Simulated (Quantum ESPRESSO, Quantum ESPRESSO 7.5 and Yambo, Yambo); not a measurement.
# CdCl2 (1T monolayer): G0W0 with and without spin-orbit coupling

Is the spin-orbit change of the gap of CdCl2 (1T monolayer) the same in DFT and in GW?

Program: Quantum ESPRESSO 7.5 and Yambo 5.3.0. Level of theory: PBE and many-body steps on it, plane waves. Results are calculated unless marked as measured.

## Step 1: Starting point

The cell holds 3 atoms: 1 Cd and 2 Cl. Its edges and angles: a = 3.905 Å, b = 3.905 Å, c = 15.000 Å, α = 90.0°, β = 90.0°, γ = 120.0°. Vacuum lies along c.

Structure file:

```cif
data_structure
_symmetry_space_group_name_H-M 'P 1'
_symmetry_Int_Tables_number 1
_cell_length_a 3.9046
_cell_length_b 3.9046
_cell_length_c 15.0000
_cell_angle_alpha 90.000
_cell_angle_beta 90.000
_cell_angle_gamma 120.000
_cell_volume 198.05
loop_
_atom_site_label
_atom_site_type_symbol
_atom_site_fract_x
_atom_site_fract_y
_atom_site_fract_z
_atom_site_occupancy
Cd1 Cd 0.00000 0.00000 0.50000 1
Cl2 Cl 0.33333 0.66667 0.59577 1
Cl3 Cl 0.66667 0.33333 0.40423 1
```

The structure was relaxed with PBE. The runs that relaxed it are not among those shown.

## Step 2: Empty states on the mesh, 6×6×1 mesh, 173 bands

This step: Quantum ESPRESSO 7.5; DFT, PBE, plane waves, norm-conserving pseudopotentials.

The sums over transitions need many empty states on a uniform mesh; this step solves for them.

Input file pw.in:

```
&control
  calculation = 'nscf'
  prefix = 'x'
  outdir = 'o'
  pseudo_dir = 'pseudo'
/
&system
  ibrav = 0
  nat = 3
  ntyp = 2
  ecutwfc = 94.0
  nbnd = 173
  force_symmorphic = .true.
/
&electrons
  conv_thr = 1e-9
  electron_maxstep = 80
  diago_full_acc = .true.
  diago_thr_init = 5e-6
/
ATOMIC_SPECIES
  Cd 112.41 Cd.upf
  Cl 35.45 Cl.upf
CELL_PARAMETERS angstrom
  3.9045646920 -0.0000000000 0.0000000000
  -1.9522823460 3.3814522140 0.0000000000
  0.0000000000 0.0000000000 15.0000000000
ATOMIC_POSITIONS crystal
  Cd 0.0000000000 0.0000000000 0.5000000000
  Cl 0.3333333333 0.6666666667 0.5957725174
  Cl 0.6666666667 0.3333333333 0.4042274826
K_POINTS automatic
  6 6 1 0 0 0
```

Launch:

```console
$ OMP_NUM_THREADS=1 mpirun -n 4 pw.x -nk 4 -in pw.in > pw.out
```

The log of the run:

```text
Program PWSCF v.7.5 starts

     This program is part of the open-source Quantum ESPRESSO suite
     for quantum simulation of materials; please cite
         "P. Giannozzi et al., J. Phys.:Condens. Matter 21 395502 (2009);
         "P. Giannozzi et al., J. Phys.:Condens. Matter 29 465901 (2017);
         "P. Giannozzi et al., J. Chem. Phys. 152 154105 (2020);
     in publications or presentations arising from this work. More details at

     Atomic positions and unit cell read from directory:
     o/x.save/

     Message from routine setup:
[...]
24.8682  25.4252  25.6410  25.8169  26.0554  26.3578  26.4900  26.6756
     [... 10 further rows ...]
    46.1845  46.7178  46.9463  47.0563  47.2528  47.4225  47.5865  48.0714
    48.1985  48.3980  48.5409  48.6045  48.6330

          k = 0.0000-0.5774 0.0000 ( 20568 PWs)   bands (ev):

     [... further k-points ...]

     highest occupied, lowest unoccupied level (ev):    -3.5898    0.3137

     XML data file, pseudopotentials, collected wavefunctions

=------------------------------------------------------------------------------=
   JOB DONE.
=------------------------------------------------------------------------------=
```

Wall time 91 s (4 MPI ranks of Arm Neoverse V1, shared host); peak memory 1.5 GiB; 6 min of CPU time.

Numbers from this step:

```
gap                                                           : 3.904 eV
k of the valence top                                          : 0, 0, 0
k of the conduction bottom                                    : 0, 0, 0
least direct gap                                              : 3.904 eV
k points computed                                             : 7
lowest point of the top converged band, above the valence top : 51.4777 eV
```

On this mesh the gap is 3.904 eV.

The density comes from a self-consistent run that is not shown.

## Step 3: Conversion and set-up

This step: Yambo 5.3.0; conversion and set-up on PBE, plane waves, norm-conserving pseudopotentials.

The states are converted to the many-body program's format and the q mesh is built.

Launch:

```console
$ (cd o/x.save; p2y > p2y.log; mv SAVE ../..); yambo > setup.log
```

The log of the run:

```text
 Yambo, version 5.3.0

 [02] CORE Variables Setup
 =========================

  [02.01] Unit cells
  ==================

  Cell kind             :  HCP
  Atoms in the cell     :  Cd  Cl
  number of Cd atoms    :  1
  number of Cl atoms    :  2

  List of atomic masses
  Mass of Cd    :  112.4100
  Mass of Cl    :  35.45000

  List of atomic coordinates    : [cc]
  Cd1       :   0.00000   0.00000  14.17295  order 1
  Cl1       : -0.36893E-09   4.2600       16.888      order 2
  Cl2       :   3.68928   2.13001  11.45819  order 3

[...]
BZ  Q-points                                      :   36

 K/Q-points units:
 rlu = crystal or reduced units; cc = cartesian coordinates; iku = interal k-units

 Q [1]          [rlu]:  0.000000  0.000000  0.000000
 Q [2]          [rlu]: -0.28580E-17  0.16667       0.0000
 Q [3]          [rlu]: -0.57161E-17  0.33333       0.0000
 Q [4]          [rlu]:  0.85741E-17 -0.50000       0.0000
 Q [5]          [rlu]:  0.166667  0.166667  0.000000
 Q [6]          [rlu]:  0.166667  0.333333  0.000000
 Q [7]          [rlu]:  0.333333  0.333333  0.000000

  [03.01] X indexes
  =================

   [03.01.01] Sigma indexes
   ========================

 [06] Game Over & Game summary
```

## Step 4: Scalar-relativistic

Now the one-shot GW correction: screening in the RPA, then the self-energy of the levels asked for.

This step: G0W0 on PBE, plane waves, norm-conserving pseudopotentials.

Input file gw1.in:

```
HF_and_locXC
gw0
dyson
ppa
em1d
rim_cut
rim_w
RandQpts= 3000000
RandGvec= 100 RL
CUTGeo= "slab z"
RandGvecW= 9 RL
EXXRLvcs= 94 Ry
VXCRLvcs= 376 Ry
Chimod= "HARTREE"
% BndsRnXp
 1 | 173 |
%
NGsBlkXp= 10.5 Ry
% LongDrXp
 1 | 1 | 0 |
%
% GbndRnge
 1 | 173 |
%
DysSolver= "n"
ExtendOut
PPAPntXp= 27.21138 eV
% QPkrange
 1 | 1 | 16 | 19 |
%
```

Launch:

```console
$ OMP_NUM_THREADS=1 mpirun -n 4 yambo -F gw1.in -J gw1 -C gw1 > gw1.log
```

The log of the run:

```text
 Yambo, version 5.3.0

 [02] CORE Variables Setup
 =========================

  [... cell, symmetries and grids as in the set-up ...]

  [02.05] Energies & Occupations
  ==============================

  [X] === General ===
  [X] Electronic Temperature                        :  0.000000  0.000000 [eV K]
  [X] Bosonic    Temperature                        :  0.000000  0.000000 [eV K]
  [X] Finite Temperature mode                       : no
  [X] El. density                                   :  0.17168E+24 [cm-3]
  [X] Fermi Level                                   : -3.589773 [eV]

  [X] === Gaps and Widths ===
  [X] Conduction Band Min                           :  3.903520 [eV]
  [X] Valence Band Max                              :  0.000000 [eV]
  [X] Filled Bands                                  :  17
  [X] Empty Bands                                   :   18  173
  [X] Direct Gap                                    :  3.903520 [eV]
  [X] Direct Gap localized at k                     :  1
  [X] Indirect Gap                                  :  3.903520 [eV]
  [X] Indirect Gap between kpts                     :  1  1
  [X] Last valence band width                       :  0.215208 [eV]
  [X] 1st conduction band width                     :  1.400681 [eV]

 [03] Transferred momenta grid and indexing
 ==========================================

 IBZ Q-points                                      :   7
 BZ  Q-points                                      :   36

 K/Q-points units:
 rlu = crystal or reduced units; cc = cartesian coordinates; iku = interal k-units

 Q [1]          [rlu]:  0.000000  0.000000  0.000000
 Q [2]          [rlu]: -0.28580E-17  0.16667       0.0000
 Q [3]          [rlu]: -0.57161E-17  0.33333       0.0000
 Q [4]          [rlu]:  0.85741E-17 -0.50000       0.0000
 Q [5]          [rlu]:  0.166667  0.166667  0.000000
 Q [6]          [rlu]:  0.166667  0.333333  0.000000
 Q [7]          [rlu]:  0.333333  0.333333  0.000000

 [04] Coloumb potential Random Integration (RIM)
 ===============================================

 Performing RIM of v_slab

  [04.01] RIM initialization
  ==========================

  * Diagonal components only detected *

  8 x (sBL volume)        :  0.041244 [a.u.]
  sBZ random points       :  3000000
  Points outside the sBZ  :  24000829
  RL volume               :  0.185599 [a.u.]
  Integrated volume       :  0.185593 [a.u.]

  [04.02] RIM integrals
  =====================

  Gamma point sphere radius             :  0.038480 [a.u.]
  Points outside the sphere             :  2398884
  [Int_sBZ(q=0) 1/q^2]*(Vol_sBZ)^(-1/3) =:  7.481119
                                 should be <:  7.795600

  Summary of Coulomb integrals for non-metallic bands |Q|[au] RIM/Bare

  Q [1] 0.100000E-4 0.959659 * Q [2] 0.163880 0.993965
  Q [5] 0.283849 1.023605 * Q [3] 0.327760 1.022740
  Q [6] 0.433586 1.017396 * Q [4] 0.491641 1.014567
  Q [7] 0.567698 1.011260
  Non-periodic chartesian directions : none
  Optical renormalization            :  28.34589 [au]
  Polarizability dimension           : length

 [05] Coloumb potential CutOffslab
 =================================

 Cut directionsZ
 Slab Cutoff:Z
 Symmetry test passed : yes

 [06] Dipoles
 ============

  [06.01] Setup: observables and procedures
  =========================================

  [WARNING] [x,Vnl] slows the Dipoles computation. To neglect it rename the ns.kb_pp file

 [07] Dynamic Dielectric Matrix (PPA)
 ====================================

 [WR./gw1//ndb.pp]---------------------------------------------------------------
  Brillouin Zone Q/K grids (IBZ/BZ)                :    7   36    7   36
  RL vectors                                       :  24237 [WF]
  Coulomb cutoff potential                         : slab z
  Electronic Temperature                           :  0.000000 [K]
  Bosonic    Temperature                           :  0.000000 [K]
  PPA    diel. fun.  energies                      : Perdew, Burke & Ernzerhof(X)+Perdew, Burke & Ernzerhof(C)
  wavefunctions                                    : Perdew, Burke & Ernzerhof(X)+Perdew, Burke & Ernzerhof(C)
  Global Gauge                                     : length
  X matrix size                                    :   761
  X band range                                     :    1  173
  X e/h energy range                               : -1.000000 -1.000000 [eV]
  X Time ordering                                  : R
  X Hxc Kernel                                     : HARTREE
  X Drude frequency                                :  0.000000  0.000000
  X poles                                          :  100.0000 [o/o]
  RL vectors in the sum                            :  24237
  [r,Vnl] included                                 : yes
  Field direction                                  :  0.707107E-5  0.707107E-5   0.00000
  BZ energy Double Grid                            : no
  BZ energy DbGd points                            : 0
  BZ Q point size factor                           : -1.000000
  X Optical Averaged directions                    : none

 [08] Local Exchange-Correlation + Non-Local Fock
 ================================================

 [VXC] Plane waves :  164551
 [EXS] Plane waves :  20607

 QP @ state[ 1 ] K range:  1  1
 QP @ state[ 1 ] b range:  16  19

 [xc] Functional : Perdew, Burke & Ernzerhof(X)+Perdew, Burke & Ernzerhof(C)
 [xc] LIBXC used to calculate xc functional
  PP Number of Atomic Species                      :  2
  NLCC RL compoments                               :  164551
  PP Number of Atomic Species                      :  2
  NLCC RL compoments                               :  164551

 [xc] E_xc :  -21.15712 [Ha]
      E_xc :  -42.31423 [Ry]

  Local XC kind (lXC) : Perdew, Burke & Ernzerhof(X)+Perdew, Burke & Ernzerhof(C)
  Non-Local XC kind (nlXC) : Hartree-Fock

  Corrections @ K [1] :  [eV]
 <16|nlXC|16> = -20.33691 -0.97429E-18 <16|lXC|16> = -16.08503 -0.37763E-15
 <17|nlXC|17> = -20.33691  0.78135E-18 <17|lXC|17> = -16.08503  0.37763E-15
 <18|nlXC|18> = -7.471632  0.30986E-18 <18|lXC|18> = -11.55470 -0.94408E-16
 <19|nlXC|19> = -4.500520  0.18179E-18 <19|lXC|19> = -8.551716  0.20781E-28

 [09] Dyson equation: Newton solver
 ==================================

  [09.01] RIM-W interpolation
  ===========================

  [WARNING] RIM-W works only for 2D semiconductors with slab cutoff
  Found compatible q grid: 2D
  q_min[ 1 ]:  0.16667      0.40597E-12   0.0000     [rlu]
   0.166667  0.083333  0.000000 [iku]
  q_min[ 2 ]:  0.28580E-17  0.16667       0.0000     [rlu]
   0.28580E-17  0.16667       0.0000     [iku]
  G-vectors :   9
  G-vectors loaded:   61
  Number of interpolated frequencies:  2

  Evaluating coefficients q = 0
  Evaluating coefficients q = 0

  [09.02] RIM-W integrals
  =======================

  8 x (sBL volume)        :  0.041244 [a.u.]
  sBZ random points       :  3000000
  Points outside the sBZ  :  24000829
  RL volume               :  0.185599 [a.u.]
  Integrated volume       :  0.185593 [a.u.]

  [09.03] RIM integrals
  =====================

  Comparison between head Wc = W - v averages: < Wc > [au] RIM-W/RIM

   < -Wc [Q = 1] > 0.151384E-1 0.882159E-5 * < -Wc [Q = 2] > 0.003610 0.003483
   < -Wc [Q = 3] > 0.749956E-3 0.738724E-3 * < -Wc [Q = 4] > 0.269502E-3 0.266981E-3
   < -Wc [Q = 5] > 0.001064 0.001046 * < -Wc [Q = 6] > 0.375652E-3 0.372259E-3
   < -Wc [Q = 7] > 0.187576E-3 0.186716E-3

  Comparison between head Wc = W - v averages: < Wc > [au] RIM-W/RIM

   < -Wc [G = 1,G`=0] > 0.151384E-1 0.882159E-5 * < -Wc [G = 2,G`=0] >-0.001323 0.000000
   < -Wc [G = 3,G`=0] >-0.001323 0.000000 * < -Wc [G = 4,G`=0] > 0.206735E-4  0.00000
   < -Wc [G = 5,G`=0] > 0.206766E-4  0.00000 * < -Wc [G = 6,G`=0] > 0.777959E-4  0.00000
   < -Wc [G = 7,G`=0] > 0.777943E-4  0.00000 * < -Wc [G = 8,G`=0] >-0.192690E-4  0.00000
   < -Wc [G = 9,G`=0] >-0.192693E-4  0.00000

 [10] G0W0 (W PPA)
 =================

 [  GW  ] Bands range     :    1  173
 [GW/PPA] G damping       :  0.100000 [eV]

 QP @ state[ 1 ] K range:  1  1
 QP @ state[ 1 ] b range:  16  19

  Sc/G bands                                       :    1  173
  Sc/G damping                                     :  0.100000 ev
  Sc bands terminator                              : no
  Sx RL components                                 :  20607

  QP @ state[ 1 ] K range                          :  1  1
  QP @ state[ 1 ] b range                          :  16  19
  GF energies kind                                 : Perdew, Burke & Ernzerhof(X)+Perdew, Burke & Ernzerhof(C)
  GF WF`s kind                                     : Perdew, Burke & Ernzerhof(X)+Perdew, Burke & Ernzerhof(C)
  Xs energies kind                                 : Perdew, Burke & Ernzerhof(X)+Perdew, Burke & Ernzerhof(C)
  Xs WF`s kind                                     : Perdew, Burke & Ernzerhof(X)+Perdew, Burke & Ernzerhof(C)

 [14] Game Over & Game summary
```

Numbers from this step:

```
G0W0 gap on the points computed              : 6.711 eV
starting gap on the mesh                     : 3.904 eV
k of the valence top                         : 0, 0, 0
k of the conduction bottom                   : 0, 0, 0
least direct G0W0 gap on the computed points : 6.711 eV
Z at the valence top                         : 0.8031
Z at the conduction bottom                   : 0.8463
```

The gap on the mesh goes from 3.90 eV to 6.71 eV, a correction of +2.81 eV.

## Step 5: Empty states on the mesh, 6×6×1 mesh, 346 bands

This step: Quantum ESPRESSO 7.5; DFT, PBE with spin-orbit coupling, plane waves, norm-conserving pseudopotentials.

pw.in: that of step 2 with these lines changed.

```diff
@@ -11,4 +11,6 @@
   ecutwfc = 94.0
-  nbnd = 173
+  nbnd = 346
   force_symmorphic = .true.
+  noncolin = .true.
+  lspinorb = .true.
 /
```

Launch:

```console
$ OMP_NUM_THREADS=1 mpirun -n 4 pw.x -nk 4 -in pw.in > pw.out
```

The log of the run:

```text
[banner, memory and clock lines left out]
Program PWSCF v.7.5 starts

     Atomic positions and unit cell read from directory:
     o/x.save/

     Message from routine setup:
     using ibrav=0 with symmetry is DISCOURAGED, use correct ibrav instead

     G-vector sticks info

     bravais-lattice index     =            0
     lattice parameter (alat)  =       7.3786  a.u.
     unit-cell volume          =    1336.4839 (a.u.)^3
     number of atoms/cell      =            3
     number of atomic types    =            2
     number of electrons       =        34.00
[...]
[... 32 further rows ...]
[...]
49.4320  49.4320

          k = 0.0000 0.3849 0.0000 ( 20584 PWs)   bands (ev):

  -103.5803-103.5803 -68.7005 -68.7005 -62.8899 -62.8899 -62.8846 -62.8846
[...]
12.8060  12.8060  13.9226  13.9226  14.0978  14.0978  14.4607  14.4607
     [... 32 further rows ...]
    48.1988  48.1988  48.3963  48.3963  48.5355  48.5355  48.6046  48.6046
    48.6362  48.6362

          k = 0.0000-0.5774 0.0000 ( 20568 PWs)   bands (ev):

     [... further k-points ...]

     highest occupied, lowest unoccupied level (ev):    -3.5599    0.3184

     XML data file, pseudopotentials, collected wavefunctions
```

The job ended after 10 min (4 MPI ranks; peak memory 5 GiB).

Numbers from this step:

| Property | Result |
| --- | --- |
| gap | 3.878 eV |
| k of the valence top | 0, 0, 0 |
| k of the conduction bottom | 0, 0, 0 |
| least direct gap | 3.878 eV |
| k points computed | 7 |
| lowest point of the top converged band, above the valence top | 51.4384 eV |

On this mesh the gap is 3.878 eV.

The density comes from a self-consistent run that is not shown, made with spin-orbit coupling and fully relativistic files.

(Continued in part 2 of 2.)

[Paths, hosts, dates, memory and timing lines, banners, echoed tables and standing remarks are left out of the program output.]

[Logs are printed without paths, hosts, clocks, repeated set-up lines and the standing remarks that a program may print on its own settings, such as how far it seeks lower states.]

[Runs of the session that timed out or met a known fault of the program may be left out.]

[Hosts, paths, dates, database ids (printed as entryN), source tags and the programs' standing remarks are cut or masked in the printed files.]
